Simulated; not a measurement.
**How SnSe2 (P-3m1) expands on warming**

How much does SnSe2 expand with temperature?

Calculated with an electronic-structure code; DFT PBEsol, scalar-relativistic, plane waves, PAW; PAW set soft_1.

### Step 1. Set-up

Symmetry: P-3m1, No. 164, trigonal system. Conventional cell: a = 3.811 Å, b = 3.811 Å, c = 6.136 Å, α = 90.00°, β = 90.00°, γ = 120.00°. Nearest to Sn lie 6 Se at 2.68 Å. Nearest to Se lie 3 Sn at 2.68 Å. Farther neighbours and most contacts between anions are not listed.

### Step 2. Probe on a coarse mesh

Before spending time, one coarse run tells the gap and the pressure of the starting cell.

Contents of input.yaml:

```yaml
crystal:
  lattice:
    - [3.811, 0.0, 0.0]
    - [-1.9055, 3.3004228138, 0.0]
    - [0.0, 0.0, 6.136]
  atoms:
    - { symbol: Sn, position: [0.0, 0.0, 0.0] }
    - { symbol: Se, position: [0.3333333333, 0.6666666667, 0.249] }
    - { symbol: Se, position: [0.6666666667, 0.3333333333, 0.751] }
kpoints:
  mp_grid: { grid: [6, 6, 4] }
hamiltonian:
  xc: pbesol
  pseudopotentials: { kind: paw, paw: { folder: soft_1 }, xc_functional: pbe }
scf:
  occupations: { method: gaussian, width: 0.1 }
  lower_state_search: "off"
output:
  forces: true
  stress: true
  eigenvalues: true
```

Run with:

```sh
> dft run input.yaml --threads 18 --pin off --max-ram 92160MiB --backend cuda --events-out ev --progress --plain --runs-dir out --max-vram 78GiB
```

Numbers of over 12 decimals in the logs are rounded to 6 here.

Log:

```text
Engine: dft, aarch64-unknown-linux-gnu
Pseudopotentials: kind: paw
Pseudopotential: Sn, paw, valence charge 14, recommended cutoff 420 eV (normal), soft_1/Sn.paw
Pseudopotential: Se, paw, valence charge 16, recommended cutoff 420 eV (normal), soft_1/Se.paw
Functional definition: PBEsol
  exchange = pbesol_x
  correlation = pbesol_c
device memory: the entry about to start is reckoned to put 1.1 GiB on a device that reports 149.7 GiB free (of which the cap on the GPU budget leaves the run 78.0 GiB)
GPU FFT provider: cuFFT
GPU libraries: cuBLAS 13.8.1, cuFFT 12.4.0, cuSOLVER 12.3.2
GPU matrix products: emulated (plane waves: as basis.precision tells), large ones in fixed point in workspaces of 1.00 GiB
Crystal: 3 atoms, lattice volume = 77.178 Å³
Basis set: ecut = 420 eV, 1485 PW (Γ), exchange–correlation on 54×54×90 points (8 copies of the dense FFT grid, shifted against one another)
Bands: 28, of which v1, the nominal top of the filled ones, is band 23 counted from 1 (22 counted from 0)
Symmetry: 12 space group operations
Space group: P-3m1 (ITA 164), of the structure as read, at distance tolerance 4.3e-5 Å
k-points: 24 of 144
Non-local potential: Sn, projectors of the file, l = 0: 2, l = 1: 2, l = 2: 2, l = 3: 1
Non-local potential: Se, projectors of the file, l = 0: 2, l = 1: 2, l = 2: 3, l = 3: 1
PAW form: soft (Blöchl's): semilocal exchange-correlation on the pseudo side does not see the compensation charge
PAW frozen core: Sn, regenerated for the run's functional, and the local potential with it (the file was generated under x = pbe(κ = 0.804, μ = 0.219515), c = pbe(β = 0.066725))
PAW frozen core: Se, regenerated for the run's functional, and the local potential with it (the file was generated under x = pbe(κ = 0.804, μ = 0.219515), c = pbe(β = 0.066725))
PAW one-centre angular grid: Sn, 590 points (default); XC on 64 Gauss nodes
PAW one-centre angular grid: Se, 590 points (default); XC on 64 Gauss nodes
Initial density: superposition of atomic densities (chi_scale 0.1, normalization cell, long waves kept (reshape's long-wave potential 0.09 eV rms))
Initial wavefunctions: pseudopotential atomic-orbital guess
GPU buffer pool allocated for 32805 grid points (all kernels)
GPU transforms: local potential and band sums: pruned to the plane-wave sphere, on 25×25×45
Functional: x = pbesol(κ = 0.804, μ = 0.123457), c = pbesol(β = 0.046)
SCF iter   1: F=—  HF=-16799.663838 eV  |F-HF|=—  |Δ(HF+E_count)|=         —  Δρ=3.22e-2  dr2=1.50e0  ethr=3.10e-3  ⟨swp⟩=6.5  Hψ=3037  notcnv=0
preconditioner: auto → Resta (q_TF=auto, 2.503 Å⁻¹)  ε∞=3.9  [insulator: Δε(μ)=0.550 eV  Ē_g=9.998 eV  σ=0.100 eV  W_gap=1.00  n_scr=22 (ndim 8)  ℏωp=16.9 eV  f_vac=0.045  D(μ)=0.00/eV (n_scr^D=0)  ε∞_Penn≈3.9]
SCF iter   2: F=—  HF=-16799.322323 eV  |F-HF|=—  |Δ(HF+E_count)|=   3.42e-1  Δρ=1.62e-2  dr2=2.29e-1  ethr=3.10e-3  ⟨swp⟩=2.3  Hψ=1002  notcnv=0
SCF iter   3: F=—  HF=-16799.262124 eV  |F-HF|=—  |Δ(HF+E_count)|=   6.02e-2  Δρ=4.63e-3  dr2=1.34e-2  ethr=4.99e-4  ⟨swp⟩=2.0  Hψ=891  notcnv=0
SCF iter   4: F=—  HF=-16799.260771 eV  |F-HF|=—  |Δ(HF+E_count)|=   1.35e-3  Δρ=9.48e-4  dr2=1.08e-3  ethr=2.90e-5  ⟨swp⟩=2.0  Hψ=1339  notcnv=0
SCF iter   5: F=—  HF=-16799.260733 eV  |F-HF|=—  |Δ(HF+E_count)|=   3.83e-5  Δρ=4.44e-4  dr2=1.59e-4  ethr=2.34e-6  ⟨swp⟩=2.0  Hψ=1224  notcnv=0
SCF iter   6: F=—  HF=-16799.260940 eV  |F-HF|=—  |Δ(HF+E_count)|=   2.07e-4  Δρ=1.19e-4  dr2=1.37e-5  ethr=3.46e-7  ⟨swp⟩=2.2  Hψ=1198  notcnv=0
SCF iter   7: F=—  HF=-16799.261009 eV  |F-HF|=—  |Δ(HF+E_count)|=   6.96e-5  Δρ=3.52e-5  dr2=9.42e-7  ethr=2.99e-8  ⟨swp⟩=2.5  Hψ=1172  notcnv=0
SCF iter   8: F=-16799.261012 eV  HF=-16799.261012 eV  |F-HF|=8.08e-8  |Δ(HF+E_count)|=   2.39e-6  Δρ=6.42e-6  dr2=8.31e-8  ethr=2.17e-10  ⟨swp⟩=7.4  Hψ=3342  notcnv=0
SCF 1 converged in 8 iterations: F = -16799.261012 eV  dr2 = 8.31e-8
  greatest PAW one-centre occupation: 1.000 electrons in one spin orbital (limit 2), on the Se atom at site 2 (counted from 0), in its partial waves of l = 2
SCF converged after 8 iterations
Free energy (F): -16799.261012 eV
Harris-Foulkes:  -16799.261012 eV  (|F-HF|=8.08e-8)
Internal energy: -16799.261012 eV  (E = F + TS)
E sigma→0 (E₀):  -16799.261012 eV
Fermi energy:    8.119351 eV
--- Per-component energies (eV) ---
  E_band       = -874.869478
  E_kinetic    = 392.013791
  E_local      = -6718.842322  (includes V_loc(G=0)·N_el)
  E_nonlocal   = -558.369848
  E_hartree    = 3488.475507
  E_xc         = -293.920333
  E_vxc        = -261.314743  (∫ρ·V_xc dr)
  E_paw        = -8470.724449  (= ΣΔE_a)
  E_vpaw       = -705.302787  (= ΣTr[D̂ρ^β])
  E_aug_tail   = -0.000479  (compensation charges beyond the density's cutoff)
  E_ewald      = -4640.194622
  E_core_change = 2.301743  (= ΣΔE_core)
  E_smearing   = -0.000000  (= −TS)
  E_closure    = -0.000000  (closes the sum)
  Σ components = -16799.261012   (vs F -16799.261012, Δ=0.00e0)
--- Forces (eV/Å), atoms counted from 1 ---
  atom   1  Sn     0.00000000     0.00000000     0.00000000
  atom   2  Se     0.00000000     0.00000000     0.59041616
  atom   3  Se    -0.00000000    -0.00000000    -0.59041616
  max |Σ_I F_I| component: 1.11e-16 eV/Å
--- Stress (GPa, compression-positive) ---
        1.964027      -0.000000      -0.000000
        0.000000       1.964027      -0.000000
       -0.000000       0.000000       3.668296
  P = ⅓ Tr σ = 2.5321 GPa (25.321 kbar)
--- Band table (eV; the first three rows and the last of 24) ---
  k-point 0: bands = [... 19 lower, 7.0572, 7.3695, 7.3695, 7.7546, 8.7580, 10.5989, 12.3454, 12.3454, ... 1 higher]
  k-point 1: bands = [... 19 lower, 7.0047, 7.0047, 7.4538, 7.4538, 9.6393, 10.6058, 12.2051, 12.2051, ... 1 higher]
  k-point 2: bands = [... 19 lower, 6.9671, 6.9671, 7.5241, 7.5241, 10.1542, 10.5672, 12.0723, 12.0723, ... 1 higher]
  k-point 23: bands = [... 19 lower, 3.5034, 4.0027, 7.3863, 7.3863, 10.2754, 12.4170, 12.4170, 13.9317, ... 1 higher]
```

Run time: 0.85 s. Hardware: 1 × NVIDIA GB200 with 18 threads of Arm Neoverse V2, shared host; peak memory 1.1 GiB.

Numbers from this step:

```
pressure          : 2.532 GPa
volume per atom   : 25.73 Å³/atom
gap on the k-mesh : 0.7480 eV
```

Force by atom:

```
atom  x (eV/Å)  y (eV/Å)  z (eV/Å)   size
 Sn1     0.000     0.000     0.000  0.000
 Se2     0.000     0.000     0.590  0.590
 Se3     0.000     0.000    -0.590  0.590
```

The start is under 2.5 GPa at this level and looks like an insulator or semiconductor on this mesh.

### Step 3. Relaxation

The vibrations must be taken about the equilibrium of this functional, not about the starting cell, so the structure is relaxed.

input.yaml, the sections that differ from step 2:

```yaml
kpoints:
  mp_grid: { grid: [9, 9, 6] }
scf:
  occupations: { method: gaussian, width: 0.02 }
  lower_state_search: "off"
relax:
  adjacent_minimum: "off"
  f_tol: 0.005
  max_steps: 80
  cell: { stress_tol: 0.05 }
# crystal, hamiltonian, output: as in step 2
```

Log:

```text
[...]
Crystal: 3 atoms, lattice volume = 77.178 Å³
Basis set: ecut = 420 eV, 1485 PW (Γ), exchange–correlation on 54×54×90 points (8 copies of the dense FFT grid, shifted against one another)
Bands: 28, of which v1, the nominal top of the filled ones, is band 23 counted from 1 (22 counted from 0)
Symmetry: 12 space group operations
[...]
k-points: 62 of 486
[...]
SCF iter   1: F=—  HF=-16799.676179 eV  |F-HF|=—  |Δ(HF+E_count)|=         —  Δρ=3.22e-2  dr2=1.51e0  ethr=3.10e-3  ⟨swp⟩=7.5  Hψ=8210  notcnv=0
[...]
SCF iter   2: F=—  HF=-16799.333318 eV  |F-HF|=—  |Δ(HF+E_count)|=   3.43e-1  Δρ=1.61e-2  dr2=2.27e-1  ethr=3.10e-3  ⟨swp⟩=2.0  Hψ=2504  notcnv=0  defer=62
[...]
SCF iter   8: F=-16799.272036 eV  HF=-16799.272036 eV  |F-HF|=8.35e-8  |Δ(HF+E_count)|=   2.37e-6  Δρ=6.25e-6  dr2=7.45e-8  ethr=2.17e-10  ⟨swp⟩=11.3  Hψ=8988  notcnv=0
SCF 1 converged in 8 iterations: F = -16799.272036 eV  dr2 = 7.45e-8
[...]
relax step   1: F+E_penalty+E_count = -16799.27203581 eV  Δ(F+E_penalty+E_count) = +0.000e0 eV  max|allowed force component| = 5.998e-1 eV/Å  Δτ_max = 0.0000 Å  P = +2.494 GPa  Ω = 77.178 Å³  (8 SCF iters, dr2 threshold 1.00e-7 eV, accepted)
[...]
Crystal: 3 atoms, lattice volume = 76.230 Å³
Basis set: ecut = 420 eV, 1509 PW (Γ), exchange–correlation on 54×54×90 points (8 copies of the dense FFT grid, shifted against one another)
[...]
iter 1 solved again at ethr=3.56e-4 eV; its pass at ethr=3.10e-3 eV (dr2=1.64e-1 eV) is discarded
[...]
SCF iter   2: F=—  HF=-16799.145532 eV  |F-HF|=—  |Δ(HF+E_count)|=   4.57e-2  Δρ=5.59e-3  dr2=2.08e-2  ethr=3.56e-4  ⟨swp⟩=3.0  Hψ=2525  notcnv=0
[...]
SCF iter   7: F=-16799.140276 eV  HF=-16799.140276 eV  |F-HF|=4.28e-8  |Δ(HF+E_count)|=   1.75e-6  Δρ=1.69e-5  dr2=1.96e-7  ethr=6.52e-10  ⟨swp⟩=6.9  Hψ=9130  notcnv=0
SCF 2 converged in 7 iterations: F = -16799.140276 eV  dr2 = 1.96e-7
[...]
relax step   2: F+E_penalty+E_count = -16799.14027558 eV  Δ(F+E_penalty+E_count) = +1.318e-1 eV  max|allowed force component| = 1.067e0 eV/Å  Δτ_max = 0.1932 Å  P = -2.936 GPa  Ω = 76.230 Å³  energy of the carried Pulay correction = +7.278e-5 eV  (7 SCF iters, dr2 threshold 3.00e-7 eV, rejected (line search))
[...]
Crystal: 3 atoms, lattice volume = 77.520 Å³
[...]
SCF iter  10: F=-16799.307056 eV  HF=-16799.307056 eV  |F-HF|=2.55e-11  |Δ(HF+E_count)|=  2.51e-10  Δρ=1.04e-7  dr2=1.23e-11  ethr=1.00e-12  ⟨swp⟩=6.8  Hψ=8314  notcnv=0
SCF 3 converged in 10 iterations: F = -16799.307056 eV  dr2 = 1.23e-11
relax step   3: F+E_penalty+E_count = -16799.30705639 eV  Δ(F+E_penalty+E_count) = -3.502e-2 eV  max|allowed force component| = 8.525e-2 eV/Å  Δτ_max = 0.0680 Å  P = -0.338 GPa  Ω = 77.520 Å³  energy of the carried Pulay correction = -2.601e-5 eV  (10 SCF iters, accepted)
[...]
relax step   4: F+E_penalty+E_count = -16799.30791934 eV  Δ(F+E_penalty+E_count) = -8.630e-4 eV  max|allowed force component| = 4.539e-4 eV/Å  Δτ_max = 0.0130 Å  P = -0.003 GPa  Ω = 77.646 Å³  energy of the carried Pulay correction = -3.555e-5 eV  (5 SCF iters, dr2 threshold 3.00e-7 eV, accepted)
[...]
SCF iter   1: F=—  HF=-16799.307006 eV  |F-HF|=—  |Δ(HF+E_count)|=         —  Δρ=3.43e-4  dr2=2.13e-6  ethr=1.08e-7  ⟨swp⟩=3.1  Hψ=13285  notcnv=0
[...]
SCF iter   2: F=—  HF=-16799.307741 eV  |F-HF|=—  |Δ(HF+E_count)|=   7.35e-4  Δρ=1.73e-4  dr2=5.10e-7  ethr=4.63e-9  ⟨swp⟩=2.4  Hψ=2262  notcnv=0
[...]
SCF iter   7: F=-16799.307954 eV  HF=-16799.307954 eV  |F-HF|=1.09e-11  |Δ(HF+E_count)|=  3.06e-10  Δρ=8.51e-8  dr2=1.30e-11  ethr=1.00e-12  ⟨swp⟩=6.6  Hψ=8145  notcnv=0
SCF 5 converged in 7 iterations: F = -16799.307954 eV  dr2 = 1.30e-11
relax step   5: F+E_penalty+E_count = -16799.30795381 eV  Δ(F+E_penalty+E_count) = -3.447e-5 eV  max|allowed force component| = 4.128e-4 eV/Å  Δτ_max = 0.0000 Å  P = -0.003 GPa  Ω = 77.646 Å³  stress off target by 2.39e-2 GPa  SCF on the basis re-selected at this cell (its energy is not comparable with the rows above)  (7 SCF iters)
basis re-selected at this cell: Δ(F+E_penalty+E_count) = -3.447e-5 eV, ΔP = -0.001 GPa vs the last step (what re-selecting the basis moved, of the pressure what is left beyond the Pulay correction that the steps carried, after the strain that the cell walked since its last selection, with what the two solves' SCF thresholds leave and, on support functions, any second-order correction that the steps lacked; it is no m [...]
SCF converged after 7 iterations
Free energy (F): -16799.307954 eV
[...]
Internal energy: -16799.307954 eV  (E = F + TS)
E sigma→0 (E₀):  -16799.307954 eV
Fermi energy:    7.958068 eV
[...]
--- Forces (eV/Å), atoms counted from 1 ---
  atom   1  Sn    -0.00000000    -0.00000000     0.00000000
  atom   2  Se     0.00000000    -0.00000000     0.00041280
  atom   3  Se    -0.00000000     0.00000000    -0.00041280
  max |Σ_I F_I| component: 2.31e-18 eV/Å
--- Stress (GPa, compression-positive) ---
       -0.016893      -0.000000      -0.000000
       -0.000000      -0.016893      -0.000000
        0.000000      -0.000000       0.023932
  P = ⅓ Tr σ = -0.0033 GPa (-0.033 kbar)
--- Band table (eV; the first three rows and the last of 62) ---
  k-point 0: bands = [... 19 lower, 7.1341, 7.3728, 7.3728, 7.6011, 8.5801, 10.6800, 12.3045, 12.3045, ... 1 higher]
  k-point 1: bands = [... 19 lower, 7.0909, 7.0909, 7.4339, 7.4339, 9.1844, 10.6778, 12.2250, 12.2250, ... 1 higher]
  k-point 2: bands = [... 19 lower, 7.0341, 7.0341, 7.5275, 7.5275, 9.8567, 10.6397, 12.0733, 12.0733, ... 1 higher]
  k-point 61: bands = [... 19 lower, 3.5265, 3.9907, 7.3150, 7.3150, 9.9880, 12.0288, 12.0288, 13.5641, ... 1 higher]
--- Relaxed structure (4 steps of the walk, 3 accepted, 1 SCFs on fresh bases) ---
  F+E_penalty+E_count = -16799.30795381 eV   max|allowed force component| = 4.128e-4 eV/Å   (the final SCF, on the basis selected at the relaxed cell)
  cell:  # Å, volume = 77.6455 Å³
    - [3.819022, 0, 1.9249751830931235e-18]
    - [-1.909511, 3.307370, -9.624875915465616e-19]
    - [3.0993565267645393e-18, 0, 6.147260]
  atoms:
    - { symbol: Sn, position: [0, 0, 0] }
    - { symbol: Se, position: [0.333333, 0.666667, 0.257964] }
    - { symbol: Se, position: [0.666667, 0.333333, 0.742036] }
```

Wall time 3.5 s (1 × NVIDIA GB200 with 18 threads); peak memory 1.1 GiB; 9.3 s of CPU time.

Relaxation path:

```
step  energy less that of the first step (eV)  largest force component (eV/Å)  pressure (GPa)  volume (Å³)
   1                                   0.0000                          0.5998            2.49        77.18
   2                                   0.1318                          1.0672           -2.94        76.23
   3                                  -0.0350                          0.0853           -0.34        77.52
   4                                  -0.0359                          0.0005            0.00        77.65
  5*                                  -0.0359                          0.0004            0.00        77.65
```

Relaxation steps marked * repeat the geometry before them on a plane-wave basis chosen anew for their cell, so energy and pressure can jump there. Relaxation step 2 was tried and not accepted.

Forces are held to the 12 operations that the run works with; a distortion that breaks them can't arise in this run.

```
conventional cell, symmetrised  before  after  change
                         a (Å)   3.811  3.819  +0.2 %
                         b (Å)   3.811  3.819  +0.2 %
                         c (Å)   6.136  6.147  +0.2 %
              volume (Å³/atom)   25.73  25.88  +0.6 %
```

The atoms that moved most (Å, as changes of fractional coordinates times the final cell):

```
atom     dx     dy      dz  length
 Se3  0.000  0.000  -0.055   0.055
 Se2  0.000  0.000   0.055   0.055
```

Final coordinates:

```
Sn Se
1.0
     3.81902    0.00000    0.00000
    -1.90951    3.30737    0.00000
     0.00000    0.00000    6.14726
Sn Se
1 2
Direct
  0.00000 0.00000 0.00000
  0.33333 0.66667 0.25796
  0.66667 0.33333 0.74204
```

Numbers from this step:

```
pressure          : -0.003285 GPa
gap on the k-mesh : 0.4865 eV
volume per atom   : 25.88 Å³/atom
```

The relaxation ends with a largest force component of 4.1e-4 eV/Å and a pressure of 0.00 GPa.

### Step 4. A second relaxation

The relaxation is run once more from where the first one ended, as the script does after a large change of volume or of the gap, with mesh and occupations reviewed.

input.yaml, the sections that differ from step 3:

```yaml
crystal:
  lattice:
    - [3.8190220403, 0.0, 0.0]
    - [-1.9095110201, 3.3073701045, 0.0]
    - [0.0, 0.0, 6.1472603218]
  atoms:
    - { symbol: Sn, position: [0.0, 0.0, 0.0] }
    - { symbol: Se, position: [0.3333333333, 0.6666666667, 0.2579639947] }
    - { symbol: Se, position: [0.6666666667, 0.3333333333, 0.7420360053] }
kpoints:
  mp_grid: { grid: [12, 12, 6] }
# hamiltonian, scf, output, relax: as in step 3
```

Log:

```text
[...]
GPU FFT provider: cuFFT
GPU libraries: cuBLAS 13.8.1, cuFFT 12.4.0, cuSOLVER 12.3.2
[...]
Crystal: 3 atoms, lattice volume = 77.646 Å³
Basis set: ecut = 420 eV, 1521 PW (Γ), exchange–correlation on 54×54×90 points (8 copies of the dense FFT grid, shifted against one another)
[...]
--- Relaxed structure (1 steps of the walk, 1 accepted, 1 SCFs on fresh bases) ---
[...]
cell:  # Å, volume = 77.6455 Å³
    - [3.819022, -2.8867536558373246e-11, 0.0]
    - [-1.909511, 3.307370, 0.0]
    - [0.0, 0.0, 6.1472603218]
  atoms:
    - { symbol: Sn, position: [0.0, 0.0, 0.0] }
    - { symbol: Se, position: [0.333333, 0.666667, 0.2579639947] }
    - { symbol: Se, position: [0.666667, 0.333333, 0.742036] }
[key lines of the parts left out:]
SCF converged after 5 iterations
Free energy (F): -16799.308842 eV
Fermi energy:    7.983347 eV
P = ⅓ Tr σ = -0.0055 GPa (-0.055 kbar)
```

It took 1.9 s on 1 × NVIDIA GB200 with 18 threads; peak memory 1.1 GiB; 6 s of CPU time.

Little changed from the start: no atom moved by 0.005 Å and no cell edge by 0.1 %.

Numbers from this step:

```yaml
pressure: -0.005539 GPa
gap_on_the_k_mesh: 0.4845 eV
```

### Step 5. Relaxing to small residual forces and stress

The relaxation is repeated with tighter thresholds on force and stress, since phonons are sensitive to what is left; a change of mesh or smearing in the input moves the cell too.

Edit input.yaml of step 4 so:

```diff
@@ -15,3 +15,3 @@
 scf:
-  occupations: { method: gaussian, width: 0.02 }
+  occupations: { method: fixed }
   lower_state_search: "off"
@@ -23,4 +23,4 @@
   adjacent_minimum: "off"
-  f_tol: 0.005
-  max_steps: 80
-  cell: { stress_tol: 0.05 }
+  f_tol: 0.001
+  max_steps: 60
+  cell: { stress_tol: 0.01 }
```

Log:

```text
[...]
Crystal: 3 atoms, lattice volume = 77.646 Å³
Basis set: ecut = 420 eV, 1521 PW (Γ), exchange–correlation on 54×54×90 points (8 copies of the dense FFT grid, shifted against one another)
Bands: 28, of which v1, the nominal top of the filled ones, is band 23 counted from 1 (22 counted from 0)
Symmetry: 12 space group operations
[...]
--- Relaxed structure (5 steps of the walk, 4 accepted, 1 SCFs on fresh bases) ---
[...]
cell:  # Å, volume = 77.6913 Å³
    - [3.817532, -2.8856274883431782e-11, 0]
    - [-1.908766, 3.306080, 0]
    - [1.1144306057003336e-19, 1.9302504305827616e-19, 6.155681]
  atoms:
    - { symbol: Sn, position: [0, 0, 0] }
    - { symbol: Se, position: [0.333333, 0.666667, 0.257751] }
    - { symbol: Se, position: [0.666667, 0.333333, 0.742249] }
[key lines of the parts left out:]
SCF converged after 5 iterations
Free energy (F): -16799.308856 eV
Fermi energy:    7.725083 eV
P = ⅓ Tr σ = 0.0011 GPa (0.011 kbar)
```

The job ended after 4.4 s (1 × NVIDIA GB200 with 18 threads; peak memory 1.1 GiB).

Relaxation path:

```
step  energy less that of the first step (eV)  largest force component (eV/Å)  pressure (GPa)  volume (Å³)
   1                                   0.0000                          0.0026           -0.01        77.65
   2                                   0.0000                          0.0121            0.00        77.58
   3                                   0.0000                          0.0004            0.00        77.64
   4                                   0.0000                          0.0009            0.00        77.66
   5                                   0.0000                          0.0005            0.00        77.69
  6*                                   0.0000                          0.0005            0.00        77.69
```

Relaxation steps marked * repeat the geometry before them on a plane-wave basis chosen anew for their cell, so energy and pressure can jump there. Relaxation step 2 was tried and not accepted.

The run keeps the 12 symmetry operations that it works with, so distortions that break them were not tested.

```
conventional cell, symmetrised  before  after  change
                         a (Å)   3.819  3.818  -0.0 %
                         b (Å)   3.819  3.818  -0.0 %
                         c (Å)   6.147  6.156  +0.1 %
              volume (Å³/atom)   25.88  25.90  +0.1 %
```

The relaxed structure:

```xyz
3
Lattice="3.8175 0.0000 0.0000 -1.9088 3.3061 0.0000 0.0000 0.0000 6.1557" Properties=species:S:1:pos:R:3 pbc="T T T"
Sn    0.0000    0.0000    0.0000
Se    0.0000    2.2041    1.5866
Se    1.9088    1.1020    4.5690
```

Numbers from this step:

| Property | Result |
| --- | --- |
| pressure | 0.001134 GPa |
| gap on the k-mesh | 0.4931 eV |
| volume per atom | 25.90 Å³/atom |

The residual pressure is 0.0011 GPa, small enough for phonons.

[end of part 1 of 2]

[Logs are printed without paths, hosts, clocks, repeated set-up lines and the standing remarks that a program may print on its own settings, such as how far it seeks lower states.]

[Hosts, paths, dates, database ids (printed as entryN), source tags and the programs' standing remarks are cut or masked in the printed files.]

[A step with changed settings may run another functional than the one named; its input shows which.]
